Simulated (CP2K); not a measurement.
# Near-edge X-ray absorption of cyanamide by TDDFT

Where do the core excitations of cyanamide lie (C K and N K edges), and which settings decide that?

Program: CP2K 2026.2. Level of theory: linear-response TDDFT with core-valence separation, all-electron GAPW. Results are calculated unless marked as measured.

This is a report of a sequence of runs, with most program output left out.

## Step 1: The structure

Bond lengths: N1–C2 1.334 Å, C2–N3 1.155 Å, N1–H4 1.024 Å, N1–H5 1.024 Å. Angles: N1–C2–N3 179.1°, C2–N1–H4 119.6°, C2–N1–H5 119.6°, H4–N1–H5 112.7°.

## Step 2: Relaxing the start structure

The start structure is a rough guess, built from the bonding pattern.

Input file run.inp:

```
&GLOBAL
  PROJECT mol
  RUN_TYPE GEO_OPT
  PRINT_LEVEL LOW
  PREFERRED_DIAG_LIBRARY SCALAPACK
&END GLOBAL
&MOTION
  &GEO_OPT
    OPTIMIZER BFGS
    MAX_ITER 60
    MAX_FORCE 6.0E-4
    MAX_DR 6.0E-3
    RMS_DR 3.0E-3
  &END GEO_OPT
&END MOTION
&FORCE_EVAL
  &DFT
    BASIS_SET_FILE_NAME BASIS_MOLOPT_UZH
    POTENTIAL_FILE_NAME POTENTIAL_UZH
    CHARGE 0
    &MGRID
      CUTOFF 320
      REL_CUTOFF 40
    &END MGRID
    &SCF
      EPS_SCF 1.0E-6
      MAX_SCF 60
    &END SCF
    &XC
      &XC_FUNCTIONAL PBE
      &END XC_FUNCTIONAL
    &END XC
  &END DFT
  &SUBSYS
    &CELL
      ABC 11 11 11
      PERIODIC XYZ
    &END CELL
    &TOPOLOGY
      &CENTER_COORDINATES
      &END CENTER_COORDINATES
    &END TOPOLOGY
    &COORD
      N    -0.555200    0.019100    0.137000
      C     0.775300   -0.036200    0.064300
      N     1.926900   -0.083300   -0.016900
      H    -1.036400    0.901200   -0.060500
      H    -1.110500   -0.800800   -0.124000
    &END COORD
    &KIND N
      BASIS_SET TZV2P-MOLOPT-PBE-GTH-q5
      POTENTIAL GTH-PBE-q5
    &END KIND
    &KIND C
      BASIS_SET TZV2P-MOLOPT-PBE-GTH-q4
      POTENTIAL GTH-PBE-q4
    &END KIND
    &KIND H
      BASIS_SET TZV2P-MOLOPT-PBE-GTH-q1
      POTENTIAL GTH-PBE-q1
    &END KIND
  &END SUBSYS
&END FORCE_EVAL
```

Command:

```console
$ OMP_NUM_THREADS=2 cp2k.psmp -i run.inp -o run.out
```

It took 88 s on 2 threads of Arm Neoverse V2, shared host; peak memory 0.72 GiB.

The optimisation converged. Bond lengths (Å): N1–C2 1.349, C2–N3 1.171, N–H 1.017.

## Step 3: C K edge, PBEh(45%), aug-cc-pVTZ

One atom of each bonding pattern is excited: C2 (bonded to 2 N).

Input file run.inp:

```
&GLOBAL
  PROJECT mol
  RUN_TYPE ENERGY
  PRINT_LEVEL LOW
  PREFERRED_DIAG_LIBRARY SCALAPACK
&END GLOBAL
&FORCE_EVAL
  &DFT
    BASIS_SET_FILE_NAME EMSL_BASIS_SETS
    POTENTIAL_FILE_NAME POTENTIAL
    AUTO_BASIS RI_XAS MEDIUM
    CHARGE 0
    &MGRID
      CUTOFF 300
      REL_CUTOFF 50
      NGRIDS 5
    &END MGRID
    &QS
      METHOD GAPW
    &END QS
    &POISSON
      PERIODIC NONE
      PSOLVER WAVELET
    &END POISSON
    &SCF
      SCF_GUESS ATOMIC
      EPS_SCF 1.0E-07
      MAX_SCF 60
    &END SCF
    &XC
      &XC_FUNCTIONAL
        &HYB_GGA_XC_PBEH
          _BETA 0.45
        &END HYB_GGA_XC_PBEH
      &END XC_FUNCTIONAL
      &HF
        FRACTION 0.45
        &MEMORY
          MAX_MEMORY 3000
        &END MEMORY
      &END HF
    &END XC
    &XAS_TDP
      &DONOR_STATES
        DEFINE_EXCITED BY_INDEX
        ATOM_LIST 2
        STATE_TYPES 1s
        N_SEARCH 3
        LOCALIZE
      &END DONOR_STATES
      TAMM_DANCOFF T
      N_EXCITED 30
      GRID C 150 200
      &KERNEL
        RI_REGION 3
        &XC_FUNCTIONAL
          &HYB_GGA_XC_PBEH
            _BETA 0.45
          &END HYB_GGA_XC_PBEH
        &END XC_FUNCTIONAL
        &EXACT_EXCHANGE
          FRACTION 0.45
        &END EXACT_EXCHANGE
      &END KERNEL
    &END XAS_TDP
    &LOCALIZE
    &END LOCALIZE
  &END DFT
  &SUBSYS
    &CELL
      ABC 12 12 12
      PERIODIC NONE
    &END CELL
    &TOPOLOGY
      &CENTER_COORDINATES
      &END CENTER_COORDINATES
    &END TOPOLOGY
    &COORD
      N    -0.583901    0.017523    0.187460
      C     0.757167   -0.033360    0.055258
      N     1.926329   -0.073152    0.005468
      H    -1.014959    0.892376   -0.102136
      H    -1.084637   -0.803387   -0.146049
    &END COORD
    &KIND N
      BASIS_SET aug-cc-pVTZ
      POTENTIAL ALL
    &END KIND
    &KIND C
      BASIS_SET aug-cc-pVTZ
      POTENTIAL ALL
    &END KIND
    &KIND H
      BASIS_SET aug-cc-pVTZ
      POTENTIAL ALL
    &END KIND
  &END SUBSYS
&END FORCE_EVAL
```

Wall time 59 s (2 threads); peak memory 1.9 GiB.

184 basis functions. The leading line of an atom is its first one with 35 % of the strongest within 2.5 eV of its lowest line over the strength cut. The first lines with a strength over 0.0015, states within 0.01 eV together:

```
              atom  energy (eV)  states  strength, one atom
C2 (bonded to 2 N)       282.84       1              0.0577
                         283.65       1              0.0692
                         284.65       1              0.0025
                         287.62       1              0.0040
                         288.03       1              0.0036
                         288.12       1              0.0040
                         289.23       1              0.0025
```

On this uncorrected scale the thresholds (GW2X ionisation energy less its shift, from the run below) lie at C2 287.7 eV; lines above them are discretised continuum.

Broadened with Gaussians of full width 0.5 eV, alike atoms added (oscillator strength per eV; rows of zeros left out):

```
E (eV)    sum
282.25  0.002
282.50  0.031
282.75  0.099
283.00  0.082
283.25  0.038
283.50  0.101
283.75  0.117
284.00  0.035
284.25  0.003
284.50  0.004
284.75  0.004
285.00  0.001
286.75  0.001
287.00  0.002
287.25  0.003
287.50  0.007
287.75  0.011
288.00  0.015
288.25  0.011
288.50  0.004
288.75  0.003
289.00  0.005
289.25  0.006
289.50  0.002
290.25  0.001
290.50  0.002
290.75  0.001
291.00  0.001
291.25  0.006
291.50  0.019
291.75  0.032
292.00  0.024
292.25  0.007
292.50  0.008
292.75  0.017
293.00  0.014
293.25  0.004
293.50  0.001
293.75  0.001
294.50  0.001
294.75  0.003
295.00  0.007
295.25  0.013
295.50  0.008
295.75  0.007
```

## Step 4: GW2X correction, C K edge

Changed: GW2X switched on. The orbitals of the earlier run with this functional and basis are copied in, so most of the SCF is skipped.

run.inp: that of step 3 with these lines changed.

```diff
@@ -25,3 +25,3 @@
     &SCF
-      SCF_GUESS ATOMIC
+      SCF_GUESS RESTART
       EPS_SCF 1.0E-07
@@ -64,2 +64,4 @@
       &END KERNEL
+      &GW2X
+      &END GW2X
     &END XAS_TDP
```

Run time: 19 s. Hardware: 2 threads; peak memory 2 GiB; 32 s of CPU time.

The closing ENERGY line (-147.959 Ha) differs from the SCF total energy (-148.671 Ha); it is printed after the GW2X step and isn't used here.

Against PBEh(45%) in aug-cc-pVTZ, the leading line moves by +5.35 eV, to 288.19 eV.

```
atom  GW2X shift (eV)  core ionisation energy (eV)  leading line (eV)  term value (eV)
  C2             5.36                       293.05             288.19             4.86
```

## Step 5: N K edge, PBEh(45%), aug-cc-pVTZ

One atom of each bonding pattern is excited: N1 (bonded to C and 2 H) and N3 (bonded to C).

run.inp: that of step 4 with these lines changed.

```diff
@@ -45,4 +45,4 @@
         DEFINE_EXCITED BY_INDEX
-        ATOM_LIST 2
-        STATE_TYPES 1s
+        ATOM_LIST 1 3
+        STATE_TYPES 1s 1s
         N_SEARCH 3
@@ -52,3 +52,3 @@
       N_EXCITED 30
-      GRID C 150 200
+      GRID N 150 200
       &KERNEL
@@ -64,4 +64,2 @@
       &END KERNEL
-      &GW2X
-      &END GW2X
     &END XAS_TDP
```

It took 24 s on 2 threads; peak memory 1.9 GiB; 41 s of CPU time.

184 basis functions. The leading line of an atom is its first one with 35 % of the strongest within 2.5 eV of its lowest line over the strength cut. The first lines with a strength over 0.0015, states within 0.01 eV together:

```
                    atom  energy (eV)  states  strength, one atom
N1 (bonded to C and 2 H)       398.43       1              0.0047
                               399.14       1              0.0197
                               400.33       1              0.0247
                               400.47       1              0.0102
                               401.00       1              0.0194
                               401.21       1              0.0017
                               401.79       1              0.0073
        N3 (bonded to C)       394.92       1              0.0594
                               396.38       1              0.0522
                               397.71       1              0.0026
                               400.15       1              0.0059
                               401.77       1              0.0040
                               402.13       1              0.0047
                               402.60       1              0.0043
```

On this uncorrected scale the thresholds (GW2X ionisation energy less its shift, from the run below) lie at N1 402.1 and N3 400.1 eV; lines above them are discretised continuum.

Broadened with Gaussians of full width 0.5 eV, alike atoms added (oscillator strength per eV; rows of zeros left out):

```
E (eV)    sum     N1     N3
394.25  0.001  0.000  0.001
394.50  0.016  0.000  0.016
394.75  0.081  0.000  0.081
395.00  0.103  0.000  0.103
395.25  0.033  0.000  0.033
395.50  0.003  0.000  0.003
395.75  0.001  0.000  0.001
396.00  0.020  0.000  0.020
396.25  0.081  0.000  0.081
396.50  0.084  0.000  0.084
396.75  0.022  0.000  0.022
397.00  0.002  0.000  0.002
397.25  0.001  0.000  0.001
397.50  0.003  0.000  0.003
397.75  0.005  0.000  0.005
398.00  0.003  0.001  0.002
398.25  0.006  0.006  0.000
398.50  0.009  0.009  0.000
398.75  0.010  0.009  0.000
399.00  0.031  0.029  0.001
399.25  0.035  0.033  0.003
399.50  0.012  0.009  0.003
399.75  0.007  0.002  0.005
400.00  0.026  0.016  0.010
400.25  0.065  0.054  0.011
400.50  0.059  0.054  0.005
400.75  0.035  0.033  0.002
401.00  0.042  0.039  0.002
401.25  0.025  0.022  0.003
401.50  0.014  0.010  0.004
401.75  0.034  0.024  0.010
402.00  0.051  0.039  0.012
402.25  0.050  0.039  0.011
402.50  0.034  0.020  0.014
402.75  0.026  0.009  0.017
403.00  0.025  0.017  0.008
403.25  0.028  0.025  0.003
403.50  0.024  0.014  0.010
403.75  0.018  0.002  0.015
404.00  0.006  0.000  0.006
404.25  0.002  0.000  0.002
404.50  0.006  0.000  0.005
404.75  0.009  0.003  0.007
405.00  0.010  0.008  0.003
405.25  0.011  0.010  0.002
405.50  0.008  0.005  0.003
405.75  0.007  0.004  0.003
406.00  0.008  0.007  0.001
406.25  0.016  0.016  0.000
406.50  0.015  0.015  0.001
406.75  0.016  0.015  0.001
407.00  0.023  0.021  0.002
407.25  0.030  0.021  0.009
407.50  0.040  0.024  0.015
407.75  0.028  0.017  0.011
408.00  0.031  0.013  0.018
408.25  0.041  0.017  0.024
```

## Step 6: GW2X correction, N K edge

Changed: GW2X switched on. The orbitals of the earlier run with this functional and basis are copied in, so most of the SCF is skipped.

run.inp: that of step 5 with these lines changed.

```diff
@@ -64,2 +64,4 @@
       &END KERNEL
+      &GW2X
+      &END GW2X
     &END XAS_TDP
```

Wall time 24 s (2 threads); peak memory 2.1 GiB; 40 s of CPU time.

The closing ENERGY line (-147.959 Ha) differs from the SCF total energy (-148.671 Ha); it is printed after the GW2X step and isn't used here.

Against PBEh(45%) in aug-cc-pVTZ, the leading lines move by +4.29 eV (N1, to 403.43) and +3.71 eV (N3, to 398.63).

```
atom  GW2X shift (eV)  core ionisation energy (eV)  leading line (eV)  term value (eV)
  N1             4.28                       406.36             403.43             2.93
  N3             3.71                       403.81             398.63             5.18
```

## Step 7: Another functional, C K edge

Changed: functional from PBEh(45%) to BHandHLYP.

run.inp: that of step 3 with these lines changed.

```diff
@@ -31,8 +31,7 @@
       &XC_FUNCTIONAL
-        &HYB_GGA_XC_PBEH
-          _BETA 0.45
-        &END HYB_GGA_XC_PBEH
+        &HYB_GGA_XC_BHANDHLYP
+        &END HYB_GGA_XC_BHANDHLYP
       &END XC_FUNCTIONAL
       &HF
-        FRACTION 0.45
+        FRACTION 0.5
         &MEMORY
@@ -56,8 +55,7 @@
         &XC_FUNCTIONAL
-          &HYB_GGA_XC_PBEH
-            _BETA 0.45
-          &END HYB_GGA_XC_PBEH
+          &HYB_GGA_XC_BHANDHLYP
+          &END HYB_GGA_XC_BHANDHLYP
         &END XC_FUNCTIONAL
         &EXACT_EXCHANGE
-          FRACTION 0.45
+          FRACTION 0.5
         &END EXACT_EXCHANGE
```

Elapsed: 54 s, on 2 threads; peak memory 1.9 GiB.

Against PBEh(45%) in aug-cc-pVTZ, the leading line moves by +1.96 eV, to 284.80 eV; the strength of C2's goes from 0.0577 to 0.0618. The next line of C2 over the strength cut lies 0.73 eV higher, against 0.81.

## Step 8: Another functional, N K edge

Changed: functional from PBEh(45%) to PBE.

run.inp: that of step 5 with these lines changed.

```diff
@@ -25,3 +25,3 @@
     &SCF
-      SCF_GUESS RESTART
+      SCF_GUESS ATOMIC
       EPS_SCF 1.0E-07
@@ -31,12 +31,5 @@
       &XC_FUNCTIONAL
-        &HYB_GGA_XC_PBEH
-          _BETA 0.45
-        &END HYB_GGA_XC_PBEH
+        &PBE
+        &END PBE
       &END XC_FUNCTIONAL
-      &HF
-        FRACTION 0.45
-        &MEMORY
-          MAX_MEMORY 3000
-        &END MEMORY
-      &END HF
     &END XC
@@ -56,9 +49,5 @@
         &XC_FUNCTIONAL
-          &HYB_GGA_XC_PBEH
-            _BETA 0.45
-          &END HYB_GGA_XC_PBEH
+          &PBE
+          &END PBE
         &END XC_FUNCTIONAL
-        &EXACT_EXCHANGE
-          FRACTION 0.45
-        &END EXACT_EXCHANGE
       &END KERNEL
```

It took 44 s on 2 threads; peak memory 1.1 GiB; 71 s of CPU time.

Against PBEh(45%) in aug-cc-pVTZ, the leading lines move by -16.31 eV (N1, to 382.83) and -14.89 eV (N3, to 380.03); the strength of N1's goes from 0.0197 to 0.0041, so the two may not be the same state. The next line of N1 over the strength cut lies 0.34 eV higher, against 1.19.

## Step 9: GW2X on another functional, C K edge

Changed: functional from PBEh(45%) to BHandHLYP and GW2X switched on. The orbitals of the earlier run with this functional and basis are copied in, so most of the SCF is skipped.

run.inp: that of step 3 with these lines changed.

```diff
@@ -25,3 +25,3 @@
     &SCF
-      SCF_GUESS ATOMIC
+      SCF_GUESS RESTART
       EPS_SCF 1.0E-07
@@ -31,8 +31,7 @@
       &XC_FUNCTIONAL
-        &HYB_GGA_XC_PBEH
-          _BETA 0.45
-        &END HYB_GGA_XC_PBEH
+        &HYB_GGA_XC_BHANDHLYP
+        &END HYB_GGA_XC_BHANDHLYP
       &END XC_FUNCTIONAL
       &HF
-        FRACTION 0.45
+        FRACTION 0.5
         &MEMORY
@@ -56,10 +55,11 @@
         &XC_FUNCTIONAL
-          &HYB_GGA_XC_PBEH
-            _BETA 0.45
-          &END HYB_GGA_XC_PBEH
+          &HYB_GGA_XC_BHANDHLYP
+          &END HYB_GGA_XC_BHANDHLYP
         &END XC_FUNCTIONAL
         &EXACT_EXCHANGE
-          FRACTION 0.45
+          FRACTION 0.5
         &END EXACT_EXCHANGE
       &END KERNEL
+      &GW2X
+      &END GW2X
     &END XAS_TDP
```

It took 19 s on 2 threads; peak memory 2 GiB.

The closing ENERGY line (-147.957 Ha) differs from the SCF total energy (-148.754 Ha); it is printed after the GW2X step and isn't used here.

Against PBEh(45%) in aug-cc-pVTZ, the leading line moves by +4.84 eV, to 287.68 eV. The next line of C2 over the strength cut lies 0.73 eV higher, against 0.81.

```
atom  GW2X shift (eV)  core ionisation energy (eV)  leading line (eV)  term value (eV)
  C2             2.88                       293.03             287.68             5.35
```

## Step 10: Another functional, C K edge

Changed: functional from PBEh(45%) to PBE0.

run.inp: that of step 3 with these lines changed.

```diff
@@ -32,3 +32,2 @@
         &HYB_GGA_XC_PBEH
-          _BETA 0.45
         &END HYB_GGA_XC_PBEH
@@ -36,3 +35,3 @@
       &HF
-        FRACTION 0.45
+        FRACTION 0.25
         &MEMORY
@@ -57,3 +56,2 @@
           &HYB_GGA_XC_PBEH
-            _BETA 0.45
           &END HYB_GGA_XC_PBEH
@@ -61,3 +59,3 @@
         &EXACT_EXCHANGE
-          FRACTION 0.45
+          FRACTION 0.25
         &END EXACT_EXCHANGE
```

Run time: 53 s. Hardware: 2 threads; peak memory 1.9 GiB.

Against PBEh(45%) in aug-cc-pVTZ, the leading line moves by -5.31 eV, to 277.53 eV; the strength of C2's goes from 0.0577 to 0.0441. The next line of C2 over the strength cut lies 0.45 eV higher, against 0.81.

## Step 11: The C K edge level by level

```
           level  exact exchange (%)  C2 (eV)
            PBE0                  25   277.53
       PBEh(45%)                  45   282.84
       BHandHLYP                  50   284.80
PBEh(45%) + GW2X                  45   288.19
BHandHLYP + GW2X                  50   287.68
```

Leading lines.

## Step 12: The N K edge level by level

```
           level  exact exchange (%)  N1 (eV)  N3 (eV)
             PBE                   0  382.83*   380.03
       PBEh(45%)                  45  399.14*   394.92
PBEh(45%) + GW2X                  45  403.43*   398.63
```

Leading lines; a star marks one with a weaker line over the strength cut below it.

## Step 13: What came out

- C 1s ionisation energy, PBEh(45%) + GW2X: C2 293.05 eV
- N 1s ionisation energy, PBEh(45%) + GW2X: N1 406.36 and N3 403.81 eV
- C K edge, leading lines, PBEh(45%) + GW2X: C2 288.19 eV
- N K edge, leading lines, PBEh(45%) + GW2X: N1 403.43 eV and N3 398.63 eV

In words: With GW2X the ionisation energy of C2 follows the functional less (293.05 and 293.03 eV) than the term value does (4.86 and 5.35 eV). At the C K edge the leading line of C2 moves from 277.5 eV (PBE0) to 284.8 eV (BHandHLYP); with GW2X it lies at 288.2 eV (PBEh(45%)) and 287.7 eV (BHandHLYP). At PBEh(45%) + GW2X the leading lines run from N3 (bonded to C) to N1 (bonded to C and 2 H) over 4.80 eV. Lines are vertical, at one geometry, with no vibrational structure. GW2X ionisation energies and lines can be off by 1 to 2 eV either way, and a good line position may hide errors that cancel. These values hold no scalar relativity, about 0.1 eV for C 1s. Rydberg lines, and the discretised continuum above threshold, depend on the basis and the box.

[Logs are printed without paths, hosts, clocks, repeated set-up lines and the standing remarks that a program may print on its own settings, such as how far it seeks lower states.]

[Hosts, paths, dates, database ids (printed as entryN), source tags and the programs' standing remarks are cut or masked in the printed files.]
